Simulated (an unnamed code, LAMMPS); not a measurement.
# Hybrid functionals on glassy 73SiO2-23BaO-4TiO2 (mol %) (72 atoms), part 2 of 2

Aim: see how levels and forces of glassy 73SiO2-23BaO-4TiO2 (mol %) (72 atoms) change from semilocal to hybrid functionals, and at what cost.

unnamed code; Kohn-Sham DFT, PBE, PAW (set soft_2), plane waves.

The cell: 19 Si, 6 Ba, 1 Ti and 46 O. The quench rate of 8 K/ps far exceeds what a furnace or splat quench reaches. The starting topology of bonds comes from the classical model. Only the Γ point is sampled, in a cell whose shortest periodic width is 10 Å. No spin–orbit coupling is included.

So far. Step 10 (A run with a doubtful setting): The fault in the input: a keyword of another program (ENCUT = 60). The fix is to take the foreign keyword out. Step 11 (Other settings): Forces differ from the reference by 0.024 meV/Å r.m.s., 0.0018 % of their size.

### 13. What the reference run shows (continued)

Electrostatic potential energy in the bc plane at fractional x = 0.087, with atoms of Si and Ba and O within 0.2 Å of it. With pseudopotentials it is smooth inside the atoms' cores, unlike the true potential.

Ten even steps from '0' (-42 eV) to '9' (11 eV), each cell a mean:
```
99999999998752134001500016899
99999999999863246546610027899
99999999999976678999864368999
88899999999998889999984248998
55678999999999999999972027987
22257999999999999999995348863
00137899999999999999999999852
00137899999999999999999999852
22358999989999999999999999864
66788999646899999989999999987
88899988424899998325899999998
99878865457999996102788744699
87314620158999998435777400388
85102510047999999988778621488
88546753468999999999889987888
99999986325999999999999999999
99999985002899988899999999999
99999886225999888899999999999
99998643468999988899999999999
99997300058999999999999999999
99987300057899999999999999999
99998632443379999999999999999
99999887730048888767877788999
99999999951145565102641147999
```
Columns run along b (10.2 Å; values clipped at the 3rd and 97th percentile), rows up along c (10.2 Å). Atoms in or near the plane, at fractional coordinates: Si at (0.24, 0.16), Si at (0.78, 0.96), Ba at (0.03, 0.70), O at (0.62, 0.99), O at (0.37, 0.05), O at (0.10, 0.44), O at (0.62, 0.52), O at (0.31, 0.30), O at (0.80, 0.80), O at (0.86, 0.46).

Mean Löwdin charges: Ba +1.85, O -0.85, Si +1.70, Ti +1.45 e (they miss 1.3 % of the electrons, so they add up to more than the cell's charge).

### 14. Local order

Bonds and neighbours are counted at the geometry of the runs.

Density 3.36 g/cm³, 14.72 Å³ an atom.

Pair distribution functions g(r), in bins of 0.2 Å:

| r (Å) | total | O-O | O-Si | O-Ba | O-Ti | Si-Si | Si-Ba |
| --- | --- | --- | --- | --- | --- | --- | --- |
| 1.50 | 1.60 | 0.00 | 4.76 | 0.00 | 0.00 | 0.00 | 0.00 |
| 1.70 | 3.11 | 0.00 | 9.09 | 0.00 | 2.91 | 0.00 | 0.00 |
| 1.90 | 0.22 | 0.00 | 0.14 | 0.00 | 9.90 | 0.00 | 0.00 |
| 2.10 | 0.04 | 0.00 | 0.11 | 0.00 | 0.00 | 0.00 | 0.00 |
| 2.30 | 0.00 | 0.00 | 0.00 | 0.00 | 0.00 | 0.00 | 0.00 |
| 2.50 | 0.99 | 2.35 | 0.00 | 0.23 | 0.00 | 0.00 | 0.00 |
| 2.70 | 2.04 | 4.40 | 0.00 | 2.33 | 0.00 | 0.00 | 0.00 |
| 2.90 | 0.70 | 0.57 | 0.00 | 3.67 | 0.00 | 1.08 | 0.00 |
| 3.10 | 0.66 | 0.37 | 0.40 | 1.12 | 0.00 | 3.43 | 0.37 |
| 3.30 | 0.90 | 0.73 | 0.66 | 0.97 | 0.00 | 2.66 | 1.36 |
| 3.50 | 0.95 | 0.74 | 0.98 | 1.02 | 1.52 | 0.19 | 3.00 |
| 3.70 | 1.08 | 0.85 | 1.57 | 0.55 | 0.00 | 0.33 | 2.72 |
| 3.90 | 1.05 | 0.74 | 1.39 | 1.10 | 0.58 | 0.61 | 2.42 |
| 4.10 | 1.17 | 0.66 | 1.75 | 0.54 | 3.27 | 0.69 | 2.23 |
| 4.30 | 1.02 | 0.63 | 1.48 | 1.15 | 1.49 | 0.62 | 1.22 |
| 4.50 | 0.80 | 0.82 | 0.74 | 1.21 | 1.37 | 0.35 | 0.91 |
| 4.70 | 0.94 | 1.02 | 0.81 | 1.24 | 1.26 | 1.15 | 0.16 |
| 4.90 | 1.14 | 1.52 | 0.57 | 1.84 | 0.00 | 1.16 | 0.62 |

Bonds by pair of elements; cutoffs follow the first minimum of g(r), held within bounds set by covalent radii, and pairs that aren't listed don't count as bonded:

| pair A-B | cutoff (Å) | bonds | mean length (Å) | spread (Å) | shortest (Å) | B about A | A about B |
| --- | --- | --- | --- | --- | --- | --- | --- |
| O-Si | 1.98 | 76 | 1.62 | 0.057 | 1.51 | 1.65 | 4 |
| O-Ba | 3.29 | 41 | 2.88 | 0.173 | 2.58 | 0.891 | 6.83 |
| O-Ti | 2.64 | 5 | 1.90 | 0.074 | 1.78 | 0.109 | 5 |

The cutoff for O-Ba falls short of the minimum of g(r), so counts run low and odd coordinations can be artefacts.

How many atoms have how many bonded neighbours:

| element | mean | 2 | 3 | 4 | 5 | 6 | 7 | 8 | 9 |
| --- | --- | --- | --- | --- | --- | --- | --- | --- | --- |
| Ba | 6.83 | 0 | 0 | 0 | 1 | 2 | 1 | 1 | 1 |
| O | 2.65 | 19 | 24 | 3 | 0 | 0 | 0 | 0 | 0 |
| Si | 4 | 0 | 0 | 19 | 0 | 0 | 0 | 0 | 0 |
| Ti | 5 | 0 | 0 | 0 | 1 | 0 | 0 | 0 | 0 |

Oxygen atoms by the number of network formers (Si, P, Ge, B, Al, As, Ga) bound to them:

```
network formers bound to O  O atoms  per cent
                         0        0         0
                         1       16      34.8
                         2       30      65.2
```

Network units: each former by its oxygen neighbours and how many of them bridge to another former:

```
former  O neighbours  bridging O  atoms
    Si             4           1      1
    Si             4           2      3
    Si             4           3      7
    Si             4           4      8
```

Rings of the network by King's shortest-path rule, up to 12 atoms, one path for each pair of neighbours; H, halogens, alkali and alkaline-earth atoms are left out, and the last column divides by all other atoms, bonded or not:

| ring size (atoms) | rings | per network atom |
| --- | --- | --- |
| 8 | 4 | 0.061 |
| 10 | 3 | 0.045 |
| 12 | 7 | 0.106 |

For some of the pairs, g(r) has its first main peak near 2.6 Å (O-O), 1.6 Å (O-Si), 2.9 Å (O-Ba), 1.9 Å (O-Ti), 3.1 Å (Si-Si) and 3.6 Å (Si-Ba). Counting bonds to Si alone, not to Ti, 65 % of the oxygens join two of these atoms and 35 % one. The commonest Si unit has 4 oxygens, 4 of them shared with other formers (8 of 19 atoms). Rings of 12 atoms are the most common (50 % of those counted); sizes run from 8 to 12, where the search stops.

A closer look about O33, whose charge lies farthest from its element's mean: 8 atoms, nearest first, numbered in the order of the input, with positions taken from that point.

```csv
atom,x,y,z,distance (Å),bonds,Löwdin charge (e),Fx,Fy,Fz (eV/Å)
O33,0.00,0.00,0.00,0.00,4,-1.05,1.34,-1.54,1.35
Si2,-1.07,1.06,-0.51,1.59,4,1.59,1.43,0.03,-2.78
O62,-0.17,2.44,-0.56,2.51,3,-0.84,-0.80,-0.23,0.83
O40,-1.36,0.64,-2.04,2.53,3,-1.05,-0.28,-0.36,-1.35
O60,-2.35,1.23,0.39,2.68,3,-0.81,-2.05,0.70,1.76
Ba20,1.25,-0.51,-2.38,2.74,5,1.86,-0.05,0.47,0.84
Ba21,2.24,1.09,1.27,2.80,6,1.82,-0.27,0.00,-0.48
Ba25,-2.21,-1.41,1.33,2.94,7,1.84,-0.88,-0.66,-0.09
```

The column of bonds counts only the pairs O-Si within 1.98 Å, O-Ba within 3.29 Å, O-Ti within 2.64 Å; other neighbours, such as metal atoms beside each other in a compound, aren't counted, and periodic images can show an atom twice.

### 15. Summary of results

```yaml
free_energy_per_atom: -1061.9510 eV/atom
pressure: 4 GPa
r_m_s_force_component: 1.327 eV/Å
spacing_of_highest_filled_and_lowest_empty_level: 2.663 eV
wall_time_of_the_8_dft_runs: 5.6 min
```

What this shows: In order of size, the gap is 2.64 eV (LDA), 2.66 eV (PBE), 2.67 eV (PBEsol), 3.00 eV (r2SCAN), 4.27 eV (HSE06), 4.52 eV (B3LYP) and 5.05 eV (PBE0). Among the changes of functional, dispersion, potentials or spin set against this reference, functional PBE0 moves the forces most, by 191 meV/Å r.m.s. (14 %). The gap changes by +1.61 eV with HSE06.

The highest filled and lowest empty levels differ by 2.66 eV (at Γ alone); a semilocal functional tends to put such gaps too low. In a disordered cell it changes from sample to sample, and tail or defect levels can set it.

What to keep in mind: The force components of 1.3 eV/Å r.m.s. reflect the temperature of the frame as well as the gap between the generating potential and DFT. The pressure of 4.0 GPa is that of one thermal frame, in which the classical model's bond lengths enter as well as the volume, without the kinetic term.

Measured cost of this study's runs, whether or not they are used above (Ba6TiSi19O46, 72 atoms), on shared hosts:

| program | run | level | k-mesh | cutoff | hardware | runs | wall time |
| --- | --- | --- | --- | --- | --- | --- | --- |
| unnamed code | SCF and DOS | PBE | 1×1×1 | 420 eV | 4 threads of Intel Xeon 6975P-C (Granite Rapids) | 2 | 6.8 to 7.7 s each |
| unnamed code | SCF and DOS | HSE06 | 1×1×1 | 420 eV | 4 threads of Intel Xeon 6975P-C (Granite Rapids) | 1 | 97 s |
| unnamed code | SCF and DOS | r2SCAN | 1×1×1 | 500 eV | 4 threads of Intel Xeon 6975P-C (Granite Rapids) | 1 | 18 s |
| unnamed code | SCF and DOS | LDA | 1×1×1 | 420 eV | 4 threads of Intel Xeon 6975P-C (Granite Rapids) | 1 | 6.4 s |
| unnamed code | SCF and DOS | PBE0 | 1×1×1 | 420 eV | 4 threads of Intel Xeon 6975P-C (Granite Rapids) | 1 | 99 s |
| unnamed code | SCF and DOS | PBEsol | 1×1×1 | 420 eV | 4 threads of Intel Xeon 6975P-C (Granite Rapids) | 1 | 6.5 s |
| unnamed code | SCF and DOS | B3LYP | 1×1×1 | 420 eV | 4 threads of Intel Xeon 6975P-C (Granite Rapids) | 1 | 96 s |

[Logs are printed without paths, hosts, clocks, repeated set-up lines and the standing remarks that a program may print on its own settings, such as how far it seeks lower states.]

[Hosts, paths, dates, database ids (printed as entryN), source tags and the programs' standing remarks are cut or masked in the printed files.]
